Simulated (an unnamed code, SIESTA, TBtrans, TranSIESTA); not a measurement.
# Green-function transport: 2 layers of CaO(001) between Li(100) leads (relaxed at zero bias, lead layers held), part 5 of 5

A study of how the conductance of 2 layers of CaO(001) between Li(100) leads (relaxed at zero bias, lead layers held) changes with the level of theory. The current runs along the third cell vector; the first and last atoms are layers of the leads.

SIESTA 5.4.2, the unnamed code, TranSIESTA 5.4.2 and TBtrans 5.4.2; PBE, numerical atomic orbitals (DZP), PseudoDojo norm-conserving files converted to PSML; other levels are named step by step (the session's first sound run).

So far, transmission at the Fermi level: step 3 (the same cell by plane waves, PBE) 0.0755; step 6 (TBtrans, PBE PseudoDojo norm-conserving, case PBE, DZP) 0.0236; step 8 (TBtrans, PBE PseudoDojo norm-conserving, case basis SZ) 0.0853; step 10 (TBtrans, PBE PseudoDojo norm-conserving, case basis TZP) 0.0248.

**11. The junction at zero bias, case functional LDA**

This step: LDA, numerical atomic orbitals (DZP), PseudoDojo norm-conserving files converted to PSML; open system by non-equilibrium Green functions (TranSIESTA 5.4.2).

Changed here: functional LDA. The functional moves the levels of the channel against the Fermi level. The electrode was run again at this level first.

File DEV.fdf:

```
SystemLabel DEV
NumberOfAtoms 16
NumberOfSpecies 3
%block ChemicalSpeciesLabel
  1 3 Li
  2 8 O
  3 20 Ca
%endblock ChemicalSpeciesLabel
LatticeConstant 1.0 Ang
%block LatticeVectors
  3.440000 0.000000 0.000000
  0.000000 3.440000 0.000000
  0.000000 0.000000 25.340000
%endblock LatticeVectors
AtomicCoordinatesFormat Ang
%block AtomicCoordinatesAndAtomicSpecies
  0.000000 0.000000 0.860000 1
  1.720000 1.720000 2.580000 1
  0.000000 0.000000 4.300000 1
  1.720000 1.720000 6.020000 1
  -0.000000 0.000000 7.689416 1
  1.720000 1.720000 9.483070 1
  1.720000 1.720000 11.445445 2
  0.000000 0.000000 11.416645 3
  -0.000000 0.000000 13.894557 2
  1.720000 1.720000 13.923353 3
  -0.000000 0.000000 15.856931 1
  1.720000 1.720000 17.650584 1
  0.000000 0.000000 19.320000 1
  1.720000 1.720000 21.040000 1
  0.000000 0.000000 22.760000 1
  1.720000 1.720000 24.480000 1
%endblock AtomicCoordinatesAndAtomicSpecies
XC.Functional LDA
XC.Authors PW92
PAO.BasisSize DZP
PAO.EnergyShift 0.01 Ry
PAO.SplitNorm 0.15
Mesh.Cutoff 300 Ry
ElectronicTemperature 300 K
Spin non-polarized
MaxSCFIterations 200
SCF.MustConverge true
SCF.DM.Tolerance 0.002
SCF.H.Tolerance 0.03 eV
TS.SCF.DM.Tolerance 0.0001
TS.SCF.H.Tolerance 2.205e-04 Ry
SCF.Mixer.Method Pulay
SCF.Mixer.Weight 0.05
SCF.Mixer.History 10
WriteMullikenPop 1
PAO.Polarization.NonPerturbative true
%block kgrid.MonkhorstPack
  8 0 0 0.0
  0 8 0 0.0
  0 0 2 0.0
%endblock kgrid.MonkhorstPack
%block TS.Elecs
  Left
  Right
%endblock TS.Elecs
%block TS.Elec.Left
  HS ELEC.TSHS
  DM-init bulk
  chemical-potential Left
  semi-inf-direction -A3
  electrode-position 1
  bulk true
  Eta 0.0001 eV
  Out-of-core true
  tbt.Out-of-core false
%endblock TS.Elec.Left
%block TS.Elec.Right
  HS ELEC.TSHS
  DM-init bulk
  chemical-potential Right
  semi-inf-direction +A3
  electrode-position end -1
  bulk true
  Eta 0.0001 eV
  Out-of-core true
  tbt.Out-of-core false
%endblock TS.Elec.Right
%block TS.ChemPots
  Left
  Right
%endblock TS.ChemPots
%block TS.ChemPot.Left
  mu V/2
  contour.eq
    begin
      C-Left
      T-Left
    end
%endblock TS.ChemPot.Left
%block TS.Contour.C-Left
  part circle
  from -70.0 eV + V/2 to -10 kT + V/2
  points 40
  method g-legendre
%endblock TS.Contour.C-Left
%block TS.Contour.T-Left
  part tail
  from prev to inf
  points 10
  method g-fermi
%endblock TS.Contour.T-Left
%block TS.ChemPot.Right
  mu -V/2
  contour.eq
    begin
      C-Right
      T-Right
    end
%endblock TS.ChemPot.Right
%block TS.Contour.C-Right
  part circle
  from -70.0 eV - V/2 to -10 kT - V/2
  points 40
  method g-legendre
%endblock TS.Contour.C-Right
%block TS.Contour.T-Right
  part tail
  from prev to inf
  points 10
  method g-fermi
%endblock TS.Contour.T-Right
TS.Elecs.Neglect.Principal true
TS.Contours.Eq.Pole 2.5 eV
%block TS.Contours.nEq
  neq
%endblock TS.Contours.nEq
%block TS.Contour.nEq.neq
  part line
  from -|V|/2 - 5 kT to |V|/2 + 5 kT
  delta 0.02 eV
  method mid-rule
%endblock TS.Contour.nEq.neq
Diag.ParallelOverK true
SaveElectrostaticPotential true
DM.UseSaveDM true
SolutionMethod transiesta
TS.Voltage 0 eV
TS.SCF.dQ.Converge false
TS.Contours.nEq.Eta 0.005 eV
```

Started as:

```bash
> OMP_NUM_THREADS=1 mpirun -n 4 siesta DEV.fdf > lda.scf0.out
```

The program printed:

```text
[...]
initatomlists: Number of atoms, orbitals, and projectors:     16   116   158
siesta: k-grid: Number of k-points = 77
ts: Voltage                                         =    0.0000 Volts
Attempting to read DM, EDM from TSDE file... Failed...
Attempting to read DM from file... Failed...
InitMesh: MESH = 36 x 36 x 270 = 349920
[...]
iscf     Eharris(eV)        E_KS(eV)     FreeEng(eV)     dDmax    Ef(eV) dHmax(eV)
[...]
ts-scf:   31    -5459.942109    -5459.934742    -5459.934742  0.000163 -6.301173  0.001072
[...]
ts-scf:   33    -5459.921154    -5459.936088    -5459.936088  0.000324 -6.301173  0.000808
ts-q:    43.479    11.316     0.602    11.316     0.602 -0.401E-03
ts-scf:   34    -5459.932409    -5459.934282    -5459.934282  0.000060 -6.301173  0.002640
[...]
SCF Convergence by DM+H criterion
max |DM_out - DM_in|         :     0.0000600102
max |H_out - H_in|      (eV) :     0.0026397864
     Q(TS) - Q(dev)          :    -0.0004006381
SCF cycle converged after 34 iterations
Total charge                  [Q]  :     67.99960
Excess charge                [dQ]  : -4.00638E-04
siesta:         Total =   -5326.593575
siesta:         Fermi =      -6.301173
Job completed
```

The open region is not held to a fixed charge; it ends 4.0e-4 electron under neutrality, which is small.

**12. T(E) at 0 V, case functional LDA**

This step: LDA, numerical atomic orbitals (DZP), PseudoDojo norm-conserving files converted to PSML; open system by non-equilibrium Green functions (TBtrans 5.4.2).

File TBT.fdf:

```
TS.Voltage 0 eV
%block TBT.k
  14 0 0 0.0
  0 14 0 0.0
  0 0 1 0.0
%endblock TBT.k
%block TBT.Contour.line
  from -1.02 eV to 1.02 eV
  delta 0.04 eV
  method mid-rule
%endblock TBT.Contour.line
TBT.T.Bulk true
TBT.DOS.Gf true
TBT.T.Eig 0
TBT.Elecs.Eta 0.0001 eV
%include DEV.fdf
```

Started as:

```bash
> OMP_NUM_THREADS=1 mpirun -n 4 tbtrans TBT.fdf > lda.tbt0.out
```

The program printed:

```text
[set-up: chosen lines alone; mixer, timer, moment and ruler lines and repeats of a warning are left out throughout]
                           *  WELCOME TO TBtrans  *
reinit: Reading from file TBT.fdf
reinit: System Label: DEV
tbt: Number of transport k-points = 100
tbt: Electronic temperature (reference)             =  300.0000 K
tbt: No applied bias
tbt:           >> Electrodes <<
tbt: >> Left
tbt:   Chemical shift                               =    0.000000 eV
tbt:   Electronic temperature                       =  300.000000 K
[...]
Overlap          :  S(23,2357)|@R=2 = -0.951E-05
 Right principal cell is extending out with 64 elements:
    Atom 1 connects with atom 4
    Orbital 5 connects with orbital 23
    Hamiltonian value: |H(5,3551)|@R=-2 =  0.282E-02 eV
    Overlap          :  S(5,3551)|@R=-2 = -0.951E-05
Region (8): [A]-device
  [ 5 -- 12 ]
  [ 1 -- 4 ]
  [ 13 -- 16 ]
Region (2): [TRI] device region
tbt: Estimated file size of DEV.TBT.nc: 2.322 MB
[...]
Currents (ensure entire Fermi function window):
Left -> Right, V [V] / I [A]:  0.00000     V /  0.00000     A
Left -> Right, V [V] / P [W]:  0.00000     V /  0.00000     W
```

One spin. The transmission by energy, zero at the Fermi level:

energy (eV), transmission and a bar from the least value:
```
   -1.000     0.0159 
   -0.960     0.0160 
   -0.880     0.0165 
   -0.840     0.0159 
   -0.800     0.0170 #
   -0.720     0.0176 #
   -0.680     0.0180 ##
   -0.640     0.0184 ##
   -0.560     0.0192 ##
   -0.520     0.0196 ###
   -0.440     0.0207 ####
   -0.400     0.0212 ####
   -0.360     0.0217 ####
   -0.280     0.0230 #####
   -0.240     0.0236 ######
   -0.200     0.0243 ######
   -0.120     0.0258 #######
   -0.080     0.0265 ########
   -0.040     0.0273 ########
    0.000     0.0281 #########
    0.040     0.0290 ##########
    0.080     0.0298 ##########
    0.120     0.0307 ###########
    0.200     0.0326 ############
    0.240     0.0336 #############
    0.280     0.0347 ##############
    0.360     0.0368 ################
    0.400     0.0378 ################
    0.440     0.0387 #################
    0.520     0.0405 ##################
    0.560     0.0417 ###################
    0.640     0.0438 #####################
    0.680     0.0450 ######################
    0.720     0.0462 ######################
    0.800     0.0494 #########################
    0.840     0.0500 #########################
    0.880     0.0563 ##############################
    0.960     0.0526 ###########################
    1.000     0.0542 ############################
```

The conductance is 0.0282 G0, 20 % over that of the case PBE, DZP. The thermopower is negative, since T(E) rises through the Fermi level. By hand: Mott's formula S = −(π²k²T/3e) d ln T/dE has the factor 7.33 µV/K × eV at 300 K; T(−0.05 eV) = 0.02713 and T(+0.05 eV) = 0.02919 give a slope of 0.733 per eV and S ≈ -5.37 µV/K, against -5.37 from the full integral. Per area that is a resistance of 0.0542 Ω µm².

**13. The junction at zero bias, case basis DZ**

This step: PBE, numerical atomic orbitals (DZ), PseudoDojo norm-conserving files converted to PSML; open system by non-equilibrium Green functions (TranSIESTA 5.4.2).

Changed here: basis DZ. A smaller basis is cheaper as a rule and a larger one more complete; the conductance shows what that is worth. The electrode was run again at this level first.

Edit DEV.fdf of step 11 so:

```diff
@@ -33,5 +33,5 @@
 %endblock AtomicCoordinatesAndAtomicSpecies
-XC.Functional LDA
-XC.Authors PW92
-PAO.BasisSize DZP
+XC.Functional GGA
+XC.Authors PBE
+PAO.BasisSize DZ
 PAO.EnergyShift 0.01 Ry
```

Started as:

```bash
> OMP_NUM_THREADS=1 mpirun -n 4 siesta DEV.fdf > dz.scf0.out
```

The program printed:

```text
[...]
initatomlists: Number of atoms, orbitals, and projectors:     16    64   158
siesta: k-grid: Number of k-points = 77
ts: Voltage                                         =    0.0000 Volts
Attempting to read DM, EDM from TSDE file... Failed...
Attempting to read DM from file... Failed...
InitMesh: MESH = 36 x 36 x 270 = 349920
[...]
iscf     Eharris(eV)        E_KS(eV)     FreeEng(eV)     dDmax    Ef(eV) dHmax(eV)
[...]
ts-scf:   19    -5478.908162    -5478.903146    -5478.903146  0.000199 -5.330697  0.001163
[...]
ts-scf:   21    -5478.913314    -5478.902394    -5478.902394  0.000439 -5.330697  0.000135
ts-q:    44.988    12.800    -0.895    12.800    -0.895 -0.810E-03
ts-scf:   22    -5478.901691    -5478.902046    -5478.902046  0.000014 -5.330697  0.000300
[...]
SCF Convergence by DM+H criterion
max |DM_out - DM_in|         :     0.0000140248
max |H_out - H_in|      (eV) :     0.0002995107
     Q(TS) - Q(dev)          :    -0.0008096038
SCF cycle converged after 22 iterations
Total charge                  [Q]  :     67.99919
Excess charge                [dQ]  : -8.09604E-04
siesta:         Total =   -5353.795793
siesta:         Fermi =      -5.330697
Job completed
```

The open region is not held to a fixed charge; it ends 8.1e-4 electron under neutrality, which is small.

**14. T(E) at 0 V, case basis DZ**

This step: PBE, numerical atomic orbitals (DZ), PseudoDojo norm-conserving files converted to PSML; open system by non-equilibrium Green functions (TBtrans 5.4.2).

TBT.fdf is that of step 12.

Started as:

```bash
> OMP_NUM_THREADS=1 mpirun -n 4 tbtrans TBT.fdf > dz.tbt0.out
```

The program printed:

```text
[set-up: chosen lines alone; mixer, timer, moment and ruler lines and repeats of a warning are left out throughout]
                           *  WELCOME TO TBtrans  *
reinit: Reading from file TBT.fdf
reinit: System Label: DEV
tbt: Number of transport k-points = 100
tbt: Electronic temperature (reference)             =  300.0000 K
tbt: No applied bias
tbt:           >> Electrodes <<
tbt: >> Left
tbt:   Chemical shift                               =    0.000000 eV
tbt:   Electronic temperature                       =  300.000000 K
[...]
Overlap          :  S(11,1274)|@R=2 =  0.141E-05
 Right principal cell is extending out with 4 elements:
    Atom 1 connects with atom 4
    Orbital 2 connects with orbital 11
    Hamiltonian value: |H(2,1775)|@R=-2 =  0.505E-03 eV
    Overlap          :  S(2,1775)|@R=-2 =  0.141E-05
Region (8): [A]-device
  [ 5 -- 12 ]
  [ 1 -- 4 ]
  [ 13 -- 16 ]
Region (2): [TRI] device region
tbt: Estimated file size of DEV.TBT.nc: 1.310 MB
[...]
Currents (ensure entire Fermi function window):
Left -> Right, V [V] / I [A]:  0.00000     V /  0.00000     A
Left -> Right, V [V] / P [W]:  0.00000     V /  0.00000     W
```

One spin. Table of transmission by energy, zero at the Fermi level:

energy (eV), transmission and a bar from the least value:
```
   -1.000      0.040 
   -0.920      0.043 ##
   -0.880      0.045 ###
   -0.800      0.048 ####
   -0.720      0.050 #####
   -0.640      0.054 #######
   -0.600      0.055 #######
   -0.520      0.058 #########
   -0.440      0.060 ##########
   -0.360      0.062 ###########
   -0.320      0.063 ###########
   -0.240      0.065 ############
   -0.160      0.069 ###############
   -0.120      0.070 ###############
   -0.040      0.071 ###############
    0.000      0.072 ################
    0.040      0.072 ################
    0.120      0.073 #################
    0.160      0.073 #################
    0.240      0.092 ##########################
    0.320      0.077 ##################
    0.360      0.079 ###################
    0.440      0.082 #####################
    0.520      0.084 ######################
    0.600      0.088 ########################
    0.640      0.089 ########################
    0.720      0.092 ##########################
    0.800      0.094 ###########################
    0.880      0.097 ############################
    0.920      0.098 #############################
    1.000      0.100 ##############################
```

The conductance is 0.0716 G0, 3.0 times that of the case PBE, DZP. Per area that is a resistance of 0.0213 Ω µm², or 20.1 fΩ m² once the contact resistance of the lead's 1.213 channels (thermal mean) is taken off.

**15. The ladder of levels**

This step: transmission of one junction over levels of basis, functional and code, with cost (SIESTA post-processed).

The levels are set side by side. They share one geometry, unless a row names other leads, so they differ by the settings that each row names.

Times from shared hosts. Ladder, by row:

```
         level  program  T at E_F, sum over listed spins  conductance (G0)  r.m.s. of T(E) from the first row  core-minutes, all zero-bias steps
   plane waves  unnamed                          0.07551                 -                                  0                               4.54
      PBE, DZP  TBtrans                          0.02356           0.02356                              0.134                                  -
      basis SZ  TBtrans                          0.08526           0.08576                            0.09244                                  -
     basis TZP  TBtrans                           0.0248           0.02482                              0.133                                  -
functional LDA  TBtrans                          0.02815           0.02816                             0.1287                                  -
      basis DZ  TBtrans                          0.07208           0.07159                            0.09902                                  -
```

1e-10 stands for smaller values and for energies where a level's lead has no channel. Transmission against energy, zero at the Fermi level:

| energy (eV) | plane waves | PBE, DZP | basis SZ | basis TZP | functional LDA | basis DZ |
| --- | --- | --- | --- | --- | --- | --- |
| -1.000 | 0.0357 | 0.0139 | 0.0522 | 0.0155 | 0.0159 | 0.0402 |
| -0.920 | 0.0371 | 0.0143 | 0.0552 | 0.0158 | 0.0163 | 0.0435 |
| -0.800 | 0.0388 | 0.0148 | 0.0598 | 0.0164 | 0.0170 | 0.0484 |
| -0.720 | 0.0403 | 0.0153 | 0.0631 | 0.0168 | 0.0176 | 0.0502 |
| -0.600 | 0.0434 | 0.0162 | 0.0675 | 0.0177 | 0.0188 | 0.0551 |
| -0.520 | 0.0452 | 0.0169 | 0.0703 | 0.0184 | 0.0196 | 0.0576 |
| -0.400 | 0.0491 | 0.0181 | 0.0741 | 0.0195 | 0.0212 | 0.0612 |
| -0.320 | 0.0518 | 0.0189 | 0.0767 | 0.0201 | 0.0223 | 0.0631 |
| -0.200 | 0.0583 | 0.0205 | 0.0802 | 0.0218 | 0.0243 | 0.0663 |
| -0.120 | 0.0658 | 0.0217 | 0.0823 | 0.0230 | 0.0258 | 0.0699 |
| 0.000 | 0.0755 | 0.0236 | 0.0853 | 0.0248 | 0.0281 | 0.0721 |
| 0.120 | 0.103 | 0.0256 | 0.0884 | 0.0268 | 0.0307 | 0.0734 |
| 0.200 | 0.120 | 0.0271 | 0.0903 | 0.0283 | 0.0326 | 0.0741 |
| 0.320 | 0.147 | 0.0296 | 0.0931 | 0.0307 | 0.0357 | 0.0766 |
| 0.400 | 0.204 | 0.0314 | 0.0948 | 0.0324 | 0.0378 | 0.0803 |
| 0.480 | 0.214 | 0.0326 | 0.0968 | 0.0337 | 0.0393 | 0.0827 |
| 0.600 | 0.230 | 0.0354 | 0.100 | 0.0366 | 0.0428 | 0.0877 |
| 0.720 | 0.240 | 0.0382 | 0.103 | 0.0395 | 0.0462 | 0.0917 |
| 0.800 | 0.275 | 0.0404 | 0.106 | 0.0416 | 0.0494 | 0.0942 |
| 0.880 | 0.317 | 0.0434 | 0.108 | 0.0454 | 0.0563 | 0.0967 |
| 1.000 | 0.313 | 0.0444 | 0.113 | 0.0457 | 0.0542 | 0.100 |

**16. Summary of results**

* conductance, PBE, DZP: 0.0236 G₀
* conductance, basis SZ: 0.0858 G₀
* conductance, basis TZP: 0.0248 G₀
* conductance, functional LDA: 0.0282 G₀
* conductance, basis DZ: 0.0716 G₀
* largest force component left on a free atom in the relaxation shown, at its settings: 0.0326 eV/Å

The conductance is 0.0236 G0 by PBE, DZP and spans 0.0236 (PBE, DZP) to 0.0858 G0 (basis SZ) over the 5 levels of the ladder counted here; side tests aren't counted. So the choice decides the result. In the case PBE, DZP the junction passes 1.9 % of what the lead's channels allow. Plane waves give T(E_F) = 0.0755 against 0.0236 by PBE, DZP, a ratio of 0.31; the plane-wave run is a periodic cell with wider smearing, so basis and boundary both enter. The transverse mesh and the energy step were not refined, so the conductance is not shown to be converged. TranSIESTA warns that the electrodes have fewer than the 20 k-points along the current that it recommends. The plane-wave run warns that its end layers differ from a bulk lead by over 25 meV. The barrier is strained to the lead's lattice, with one termination and registry; semilocal functionals give it too small a gap. Of the session's 21 records, 7 are not shown: repeated electrode runs and relaxations, cycles of the same form as earlier ones, some side tests of settings, or summaries that rest on unsound runs.

[Logs are printed without paths, hosts, clocks, repeated set-up lines and the standing remarks that a program may print on its own settings, such as how far it seeks lower states.]

[Hosts, paths, dates, database ids (printed as entryN), source tags and the programs' standing remarks are cut or masked in the printed files.]

[The hand estimate by Mott's formula is printed only where it lies within 25 % of the full integral.]
